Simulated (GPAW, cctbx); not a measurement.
# Bonding in (ZrN)3(NbC)3 as X-rays see it

Question: by how much does bonding change the X-ray structure factors of (ZrN)3(NbC)3, and what does a routine refinement make of it?

The cell is a (ZrN)3(NbC)3 superlattice along [001] of the rock-salt type, started at the mean lattice constant and relaxed freely, with no substrate. All numbers below are calculated.

### 1. Relax the structure

The density hangs on the geometry, so cell and atoms are relaxed first, with the symmetry held. The cutoff is set higher than for the density because stress converges slowly with plane waves.

Settings: GPAW 26.7.0, PBE, 900 eV, 7×7×2 k-points (along the axes of the calculation cell), Fermi–Dirac width 0.1 eV, BFGS to 0.03 eV/Å.

```text
cell
1.0
     3.217335854    0.000000000    0.000000000
     0.000000000    3.217335854    0.000000000
     0.000000000    0.000000000   13.650000000
Zr N Nb C
3 3 3 3
Direct
0.000000000 0.000000000 0.833333333
0.500000000 0.500000000 0.000000000
0.000000000 0.000000000 0.166666667
0.500000000 0.500000000 0.833333333
0.000000000 0.000000000 0.000000000
0.500000000 0.500000000 0.166666667
0.500000000 0.500000000 0.333333333
0.000000000 0.000000000 0.500000000
0.500000000 0.500000000 0.666666667
0.000000000 0.000000000 0.333333333
0.500000000 0.500000000 0.500000000
0.000000000 0.000000000 0.666666667
```

```console
$ OMP_NUM_THREADS=1 mpirun -n 4 gpaw python run.py > gpaw.log
```

```text
BFGS:    0     -120.069243        0.845162
BFGS:    1     -120.098199        0.752422
BFGS:    2     -120.209971        0.277491
BFGS:    3     -120.214938        0.221502
...
BFGS:   10     -120.224427        0.053908
BFGS:   11     -120.224687        0.044858
BFGS:   12     -120.224816        0.021645
cell  3.1983 3.1983 13.6902  90.00 90.00 90.00
volume 140.042 A^3, largest force 0.022 eV/A, largest stress 0.08 GPa
```

After 12 steps the volume has changed by -0.9 % and the energy by -0.156 eV; the largest stress left is 0.08 GPa. It took 19 min on 4 cores of Arm Neoverse V1 (shared host), peak memory 2.1 GiB.

Relaxed structure: P4/mmm (no. 123), a = 3.1983 Å, b = 3.1983 Å, c = 13.6902 Å, α = 90.00°, β = 90.00°, γ = 90.00°.

```csv
atom,mult.,x,y,z
Nb1,2,1/2,1/2,0.3411
Nb2,1,0,0,1/2
Zr1,2,0,0,0.8293
Zr2,1,1/2,1/2,0
N1,2,1/2,1/2,0.8302
N2,1,0,0,0
C1,2,0,0,0.3365
C2,1,1/2,1/2,1/2
```

### 2. Density and charge transfer

X-rays see the whole electron density, so the PAW density is rebuilt with its core regions. Subtracting spherical free atoms from the same code cancels the cores and leaves the deformation density Δρ, the part due to bonding.

Settings: PBE, 550 eV, 8×8×2 k-points (along the axes of the calculation cell), Fermi–Dirac width 0.1 eV; primitive cell of 12 atoms.

```console
$ OMP_NUM_THREADS=1 mpirun -n 4 gpaw python run.py > gpaw.log
```

```text
|iter:   1|       0s | -137.076290 | +0.51 |       |
|iter:   2|       5s | -131.185185 | -0.59 | -0.80 |
|iter:   3|      10s | -200.559740 | +0.89 | -0.86 |
...
|iter:  17|      77s | -119.089236c| -6.78 | -4.76c|
|iter:  18|      82s | -119.089217c| -7.17 | -4.85c|
|iter:  19|      85s | -119.089222c| -7.52c| -5.31c|
```

```text
grid (36, 36, 150)  electrons 282.000  moved by bonding 3.450 e
deformation density beyond 0.5 A of the nuclei: max 0.170, min -0.206 e/A^3
atom        x       y       z   Voronoi charge  moment
Nb1    0.5000  0.5000  0.3411      0.645       0.00
Nb2    0.0000  0.0000  0.5000      0.619       0.00
Nb3    0.5000  0.5000  0.6589      0.645       0.00
Zr4    0.0000  0.0000  0.8293      0.412       0.00
Zr5    0.5000  0.5000  0.0000      0.414       0.00
Zr6    0.0000  0.0000  0.1707      0.412       0.00
N 7    0.5000  0.5000  0.8302     -0.425       0.00
N 8    0.0000  0.0000  0.0000     -0.422       0.00
N 9    0.5000  0.5000  0.1698     -0.425       0.00
C 10   0.0000  0.0000  0.3365     -0.620       0.00
C 11   0.5000  0.5000  0.5000     -0.635       0.00
C 12   0.0000  0.0000  0.6635     -0.620       0.00
mean inner potential of superposed free atoms 27.853 V
total magnetic moment 0.000 muB
```

Deformation density in a plane through the shortest contact of the Nb atom at the origin, in 0.01 e/Å³ (clipped at ±99); x from -1.6 to 3.8 Å, y from 2.4 down to -2.4 Å:

```text
 -4   3  10   9   .   .  11   8  -7  -7   .   .  -6  -8   7  11
 -4   2  10   9   .   .  11   8  -7  -9   .   .  -8  -8   7  11
 -6   0   7  10  11  10   9   5  -4 -13 -12 -12 -13  -5   4   9
 -2  -1   2   4   5   4   3   2   1  -1  -2  -2  -1   1   2   3
  3  -1  -5  -9 -11 -11 -10  -2   5   9   9   9   9   5  -1  -9
  8   0 -11  -9   .   . -14  -6   9  12   .   .  12  10  -5 -14
  8   1 -11   0   .   . -19  -8  12  15   .   .  15  12  -7 -20
  8   0 -11  -9   .   . -14  -6   9  12   .   .  12  10  -5 -14
  3  -1  -5  -9 -11 -11 -10  -2   5   9   9   9   9   5  -1  -9
 -2  -1   2   4   5   4   3   2   1  -1  -2  -2  -1   1   2   3
 -6   0   7  10  11  10   9   5  -4 -13 -12 -12 -13  -5   4   9
 -4   2  10   9   .   .  11   8  -7  -9   .   .  -8  -8   7  11
 -4   3  10   9   .   .  11   8  -7  -7   .   .  -6  -8   7  11
```

Atoms in or within 0.15 Å of the plane: Nb (0.0, 0.0), Nb (2.2, 2.3), Nb (2.2, -2.3), C (-0.1, 2.3), C (-0.1, -2.3), C (2.2, 0.0) Å. Dots mark points within about 0.45 Å of a nucleus; large values next to them are atomic features.

C gains most (-0.62 e) and Nb loses most (+0.64 e), in averages over each element's sites, which isn't the order of electronegativity: valence and coordination count too, and Voronoi cells cut space at the midplane whatever the atoms' sizes. Such charges fall far short of formal ones, since overlapping free atoms already put density on their neighbours. Along the shortest contact from the Nb atom at the map's origin, Nb–C at 2.18 Å, Δρ is +0.03 e/Å³ at the midpoint and highest, +0.16, 1.53 Å from Nb (points within 0.5 Å of a nucleus left out): little sits at the middle, as in a polar contact, whose build-up shifts to the more electronegative atom. At the midpoints of other shortest contacts it is +0.02 (Zr–N, 2.26 Å), +0.04 (Zr–C, 2.27 Å), -0.02 (Nb–N, 2.35 Å) and +0.02 (Nb–Nb, 3.14 Å) e/Å³. Point values carry grid noise of about 0.01 e/Å³. The run needed 19 iterations, 1.7 min.

### 3. From the density to structure factors

The Fourier components of Δρ, added to those of the free atoms, give the static X-ray structure factors; the Mott–Bethe relation turns them into the Fourier components V of the potential that fast electrons feel.

```text
static structure factors of the conventional cell: F in electrons, V (Mott-Bethe) in volts
   h  k  l      d  |F| table  |F| free   |F| DFT   change   |V| free  |V| DFT  change %
   0  0  1 13.6902     5.665     5.627     5.591   -0.037     0.065    0.289    343.1
   0  0  2  6.8451     3.437     3.428     3.425   -0.004     0.258    0.264      2.3
   0  0  3  4.5634     0.403     0.458     0.578    0.120     0.126    0.044    -65.4
   0  0  4  3.4226     4.819     4.814     4.800   -0.013     0.300    0.305      1.7
   1  0  0  3.1983     2.199     2.148     1.897   -0.251     0.049    0.035    -30.2
   1  0  1  3.1144     1.423     1.421     1.405   -0.016     0.081    0.086      6.3
   1  0  2  2.8976     3.842     3.916     4.264    0.348     0.486    0.390    -19.7
   0  0  5  2.7380    23.203    23.154    23.629    0.475     1.451    1.334     -8.0
   1  0  3  2.6191   167.586   167.537   164.977   -2.561     7.948    8.523      7.2
   1  0  4  2.3368    18.196    18.153    17.832   -0.321     0.765    0.822      7.5
   0  0  6  2.2817   204.844   204.644   205.380    0.736    12.397   12.271     -1.0
   1  1  0  2.2615   207.628   207.425   208.045    0.620    12.484   12.380     -0.8
   1  1  1  2.2313     3.968     4.013     3.704   -0.308     0.265    0.315     19.0
   1  1  2  2.1474     2.683     2.682     2.689    0.007     0.138    0.137     -0.8
```

The largest X-ray change is -2.56 e on 103, 1.5 % of |F|. For electrons V goes as (Z − F)/g², so a change of F counts against Z − F, which is small at low angle and wherever the atoms' terms cancel: |V| of 003 moves by -65.4 % (0.13 to 0.04 V) against +26.2 % in |F|. These compare absolute values; so weak a component may also change sign. The tabulated Hartree–Fock atoms differ from the free DFT atoms by up to 0.20 e, so the choice of reference atom matters too.

### 4. Refining ordinary atoms against data with bonding

Routine crystallography fits spherical atoms. To see the bias, intensities are simulated from tabulated atoms plus the DFT change ΔF, so that bonding alone can misfit (4694 reflections of the full sphere, merged to the counts below, to 0.5 Å, 1.5 % proportional noise plus counting noise, assumed isotropic U as listed, Δρ smeared by the mean U) and refined with cctbx over different ranges.

```csv
range,data,R1,GooF,U Nb1 (true 0.0036),U Nb2 (true 0.0036),U Zr1 (true 0.0036),U Zr2 (true 0.0036),largest shift (Å),"Δρ max, min (e/Å³)"
all data,433,0.0059,1.01,0.0036,0.0036,0.0036,0.0036,0.0008,"0.71, -0.50"
"low resolution, d > 0.84",114,0.0065,1.20,0.0035,0.0035,0.0035,0.0036,0.0063,"0.23, -0.33"
"high order, d < 0.75",282,0.0054,0.89,0.0036,0.0036,0.0036,0.0036,0.0012,"0.39, -0.24"
"occupancies free, d > 0.7",185,0.0060,1.11,0.0036,0.0035,0.0036,0.0037,0.0026,"0.38, -0.39"
```

With all data GooF is 1.01, so at this noise the bonding hardly shows; the top residual peak lies 0.58 Å from C and 1.69 Å from Zr. No U is off by more than 3 s.u. at low resolution. With Nb1 held at 1 and the scale free, the other occupancies refine to Nb2 0.997(0.002), Zr1 0.998(0.002), Zr2 1.002(0.002) and N1 1.001(0.016), within three s.u. of full.

### 5. Answer

Bonding moves 3.45 e in the primitive cell of (ZrN)3(NbC)3 and changes the structure factors of the conventional cell in the table above by at most 2.56 e (103, 1.5 %), and among reflections above 2 % of the strongest by up to 2.1 % (005). The shortest bond, Nb–C, has Δρ = +0.03 e/Å³ at its midpoint, low for a shared bond; with the charge transfer this is a polar contact. With all data GooF is 1.01, so at this noise the bonding hardly shows. Limits: static density, frozen cores, no spin–orbit coupling.

[Outputs are excerpts: Python notices, other lines and further rows are left out; steps that failed or that the build refused (PBEsol, TPSS) are not shown.]

[Logs are printed without paths, hosts, clocks, repeated set-up lines and the standing remarks that a program may print on its own settings, such as how far it seeks lower states.]
